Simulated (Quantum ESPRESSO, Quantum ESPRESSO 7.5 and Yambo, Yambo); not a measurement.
**Quasiparticle gap of TeWS (2H monolayer (Janus)) in Yambo**

Aim: the G0W0 gap of TeWS (2H monolayer (Janus)) on PBE, step by step.

Program: Quantum ESPRESSO 7.5 and Yambo 5.3.0. Level of theory: PBE and many-body steps on it, plane waves. Results are calculated unless marked as measured.

Most raw output is cut from this account.

## (1) The starting structure

The cell holds 3 atoms: 1 W, 1 S and 1 Te. Its edges and angles: a = 3.368 Å, b = 3.368 Å, c = 16.000 Å, α = 90.0°, β = 90.0°, γ = 120.0°. Vacuum lies along c.

The structure was relaxed with PBE. The runs that relaxed it are not among those shown. Spin-orbit coupling is left out unless a step names it.

## (2) Ground state

This step: Quantum ESPRESSO 7.5; DFT, PBE, plane waves, norm-conserving pseudopotentials.

The ground-state density comes first.

pw.in reads:

```
&control
  calculation = 'scf'
  prefix = 'x'
  outdir = 'o'
  pseudo_dir = 'pseudo'
/
&system
  ibrav = 0
  nat = 3
  ntyp = 3
  ecutwfc = 88.0
  nbnd = 27
  force_symmorphic = .true.
/
&electrons
  conv_thr = 1e-10
  electron_maxstep = 80
  mixing_beta = 0.5
/
ATOMIC_SPECIES
  W 183.84 W.upf
  S 32.06 S.upf
  Te 127.6 Te.upf
CELL_PARAMETERS angstrom
  3.3682708720 -0.0000000000 0.0000000000
  -1.6841354360 2.9170081420 0.0000000000
  0.0000000000 0.0000000000 16.0000000000
ATOMIC_POSITIONS crystal
  W 0.3333333333 0.6666666667 0.5091082976
  S 0.6666666667 0.3333333333 0.6015853731
  Te 0.6666666667 0.3333333333 0.3893063293
K_POINTS automatic
  12 12 1 0 0 0
```

Started as:

```
OMP_NUM_THREADS=1 mpirun -n 4 pw.x -nk 4 -in pw.in > pw.out
```

The job ended after 41 s (4 MPI ranks of Arm Neoverse V2, shared host; peak memory 0.7 GiB).

This step gave:

| Quantity | Value |
| --- | --- |
| total energy | -9998.2185 eV |
| gap | 1.224 eV |
| k of the valence top | 0, 0, 0 |
| k of the conduction bottom | 0.3333, 0.3333, 0 |
| least direct gap | 1.541 eV |

The gap is indirect, with the least direct gap 0.32 eV higher.

## (3) Bands along the symmetry lines

The cheap functional maps the bands first; the places of the edges decide which points the dearer methods must see.

pw.in reads:

```
&control
  calculation = 'bands'
  prefix = 'x'
  outdir = 'o'
  pseudo_dir = 'pseudo'
/
&system
  ibrav = 0
  nat = 3
  ntyp = 3
  ecutwfc = 88.0
  nbnd = 28
  force_symmorphic = .true.
/
&electrons
  conv_thr = 1e-9
  electron_maxstep = 80
  diago_full_acc = .true.
  diago_thr_init = 5e-6
/
ATOMIC_SPECIES
  W 183.84 W.upf
  S 32.06 S.upf
  Te 127.6 Te.upf
CELL_PARAMETERS angstrom
  3.3682708720 -0.0000000000 0.0000000000
  -1.6841354360 2.9170081420 0.0000000000
  0.0000000000 0.0000000000 16.0000000000
ATOMIC_POSITIONS crystal
  W 0.3333333333 0.6666666667 0.5091082976
  S 0.6666666667 0.3333333333 0.6015853731
  Te 0.6666666667 0.3333333333 0.3893063293
K_POINTS crystal
  25
  0.00000000 0.00000000 0.00000000 1
  0.06250000 0.00000000 0.00000000 1
  0.12500000 0.00000000 0.00000000 1
  0.18750000 0.00000000 0.00000000 1
  0.25000000 0.00000000 0.00000000 1
  0.31250000 0.00000000 0.00000000 1
  0.37500000 0.00000000 0.00000000 1
  0.43750000 0.00000000 0.00000000 1
  0.50000000 0.00000000 0.00000000 1
  0.47916667 0.04166667 0.00000000 1
  0.45833333 0.08333333 0.00000000 1
  0.43750000 0.12500000 0.00000000 1
  0.41666666 0.16666666 0.00000000 1
  0.39583333 0.20833333 0.00000000 1
  0.37500000 0.25000000 0.00000000 1
  0.35416666 0.29166666 0.00000000 1
  0.33333333 0.33333333 0.00000000 1
  0.29166666 0.29166666 0.00000000 1
  0.25000000 0.25000000 0.00000000 1
  0.20833333 0.20833333 0.00000000 1
  0.16666666 0.16666666 0.00000000 1
  0.12500000 0.12500000 0.00000000 1
  0.08333333 0.08333333 0.00000000 1
  0.04166667 0.04166667 0.00000000 1
  0.00000000 0.00000000 0.00000000 1
```

The job ended after 13 s (4 MPI ranks; peak memory 0.52 GiB; 54 s of CPU time).

This step gave:

```
gap                        : 1.224 eV
k of the valence top       : 0, 0, 0
k of the conduction bottom : 0.3333, 0.3333, 0
least direct gap           : 1.541 eV
```

The gap is 1.224 eV, as in the run before at this level.

Electronic bands along the path, in eV, zero at the top of the highest filled band:

| point | band 19 | band 20 | band 21 | band 22 | band 23 | band 24 | band 25 | band 26 |
| --- | --- | --- | --- | --- | --- | --- | --- | --- |
| Γ | -2.71 | -0.97 | -0.97 | 0.00 | 2.61 | 2.61 | 3.56 | 3.56 |
| halfway | -2.90 | -2.01 | -1.21 | -0.76 | 1.52 | 2.27 | 2.85 | 3.74 |
| M | -3.27 | -2.21 | -0.98 | -0.81 | 2.06 | 2.08 | 3.02 | 4.07 |
| halfway | -3.48 | -2.72 | -2.15 | -0.45 | 1.69 | 2.47 | 3.07 | 3.54 |
| K | -3.71 | -3.49 | -2.22 | -0.32 | 1.22 | 2.39 | 3.22 | 4.64 |
| halfway | -3.27 | -2.02 | -1.73 | -0.55 | 1.30 | 2.11 | 2.65 | 3.84 |
| Γ | -2.71 | -0.97 | -0.97 | 0.00 | 2.61 | 2.61 | 3.56 | 3.56 |

## (4) Empty states on the mesh, 6×6×1 mesh, 73 bands

The sums over transitions need many empty states on a uniform mesh; this step solves for them.

pw.in reads:

```
&control
  calculation = 'nscf'
  prefix = 'x'
  outdir = 'o'
  pseudo_dir = 'pseudo'
/
&system
  ibrav = 0
  nat = 3
  ntyp = 3
  ecutwfc = 88.0
  nbnd = 73
  force_symmorphic = .true.
/
&electrons
  conv_thr = 1e-9
  electron_maxstep = 80
  diago_full_acc = .true.
  diago_thr_init = 5e-6
/
ATOMIC_SPECIES
  W 183.84 W.upf
  S 32.06 S.upf
  Te 127.6 Te.upf
CELL_PARAMETERS angstrom
  3.3682708720 -0.0000000000 0.0000000000
  -1.6841354360 2.9170081420 0.0000000000
  0.0000000000 0.0000000000 16.0000000000
ATOMIC_POSITIONS crystal
  W 0.3333333333 0.6666666667 0.5091082976
  S 0.6666666667 0.3333333333 0.6015853731
  Te 0.6666666667 0.3333333333 0.3893063293
K_POINTS automatic
  6 6 1 0 0 0
```

Wall time 19 s (4 MPI ranks); peak memory 0.75 GiB.

This step gave:

| Quantity | Value |
| --- | --- |
| gap | 1.224 eV |
| k of the valence top | 0, 0, 0 |
| k of the conduction bottom | 0.3333, 0.3333, 0 |
| least direct gap | 1.541 eV |
| k points computed | 7 |
| lowest point of the top converged band, above the valence top | 24.60 eV |

On this mesh the gap is 1.224 eV.

## (5) Conversion and set-up

This step: Yambo 5.3.0; conversion and set-up on PBE, plane waves, norm-conserving pseudopotentials.

The states are converted to the many-body program's format and the q mesh is built.

Started as:

```
(cd o/x.save; p2y > p2y.log; mv SAVE ../..); yambo > setup.log
```

## (6) Screening and self-energy, 6×6×1 mesh, 73 bands, screening to 74.8 eV

G0W0 replaces the xc potential by the self-energy, built once from these orbitals. Only a window of levels is corrected, while the sums run over the empty bands that the input names.

This step: G0W0 on PBE, plane waves, norm-conserving pseudopotentials.

gw1.in reads:

```
HF_and_locXC
gw0
dyson
ppa
em1d
rim_cut
rim_w
RandQpts= 3000000
RandGvec= 100 RL
CUTGeo= "slab z"
RandGvecW= 9 RL
EXXRLvcs= 88 Ry
VXCRLvcs= 352 Ry
Chimod= "HARTREE"
% BndsRnXp
 1 | 73 |
%
NGsBlkXp= 5.5 Ry
% LongDrXp
 1 | 1 | 0 |
%
% GbndRnge
 1 | 73 |
%
DysSolver= "n"
ExtendOut
PPAPntXp= 27.21138 eV
% QPkrange
 1 | 1 | 21 | 24 |
 7 | 7 | 21 | 24 |
%
```

Started as:

```
OMP_NUM_THREADS=1 mpirun -n 4 yambo -F gw1.in -J gw1 -C gw1 > gw1.log
```

This step gave:

- G0W0 gap on the points computed: 2.238 eV
- starting gap on the mesh: 1.224 eV
- k of the valence top: 0, 0, 0
- k of the conduction bottom: 0.3333, 0.3333, 0
- least direct G0W0 gap on the computed points: 2.409 eV
- Z at the valence top: 0.7412
- Z at the conduction bottom: 0.7363

The gap on the mesh goes from 1.22 eV to 2.24 eV, a correction of +1.01 eV.

Limits: finite bands, cutoff and mesh; no spin-orbit coupling. v1 is the top filled band, c1 the lowest empty one. The levels before and after the correction (eV, zero at the valence-band top of each column):

|  | conduction bottom | valence top |
| --- | --- | --- |
| Kohn-Sham | 1.22 | 0.00 |
| G0W0 | 2.24 | 0.00 |

|  | level | energy (eV) |
| --- | --- | --- |
| Kohn-Sham | Γ v2 | -0.967 |
| Kohn-Sham | Γ v1 | 0.000 |
| Kohn-Sham | Γ c1-c2 | 2.605 |
| Kohn-Sham | (0.333 0.333 0) v2 | -2.222 |
| Kohn-Sham | (0.333 0.333 0) v1 | -0.317 |
| Kohn-Sham | (0.333 0.333 0) c1 | 1.224 |
| Kohn-Sham | (0.333 0.333 0) c2 | 2.386 |
| G0W0 | Γ v2 | -0.769 |
| G0W0 | Γ v1 | 0.000 |
| G0W0 | Γ c1-c2 | 3.473 |
| G0W0 | (0.333 0.333 0) v2 | -2.534 |
| G0W0 | (0.333 0.333 0) v1 | -0.171 |
| G0W0 | (0.333 0.333 0) c1 | 2.238 |
| G0W0 | (0.333 0.333 0) c2 | 3.265 |

## (7) Where the time went

Times are wall times on the hardware named with each run, good to a factor of about two.

| step | time | memory (GiB) |
| --- | --- | --- |
| ground state | 41 s | 0.7 |
| bands along the symmetry lines | 13 s | 0.52 |
| empty states on the mesh | 19 s | 0.75 |

## (8) Outcome

| Quantity | Value |
| --- | --- |
| PBE gap | 1.22 eV, indirect |
| G0W0 gap on the mesh | 2.24 eV |
| GW settings | 6×6×1 mesh, 73 bands, screening to 74.8 eV, Godby-Needs plasmon pole |
| known limits | not at the basis limit; no spin-orbit coupling |

**Reading.** G0W0 moves the gap on the mesh from 1.22 eV to 2.24 eV (+1.01 eV), with Z of 0.74 and 0.74 at the edges. Only 2 of the mesh's irreducible points were corrected, so a valley elsewhere could overtake. The dearest step here is «screening and self-energy». Bands and cutoff are finite, so the gap is not at the basis limit. The miss can reach some tenths of an eV and take either sign; the mesh is an error of its own. In the G0W0 run levels were corrected at 2 k points alone, so a gap called «on the mesh» is the least over those, and an edge elsewhere would be missed. The many-body steps are scalar-relativistic: spin-orbit coupling is not in them.

[Paths, hosts, dates, memory and timing lines, banners, echoed tables and standing remarks are left out of the program output.]

[Logs are printed without paths, hosts, clocks, repeated set-up lines and the standing remarks that a program may print on its own settings, such as how far it seeks lower states.]

[Runs of the session that timed out or met a known fault of the program may be left out.]

[Hosts, paths, dates, database ids (printed as entryN), source tags and the programs' standing remarks are cut or masked in the printed files.]
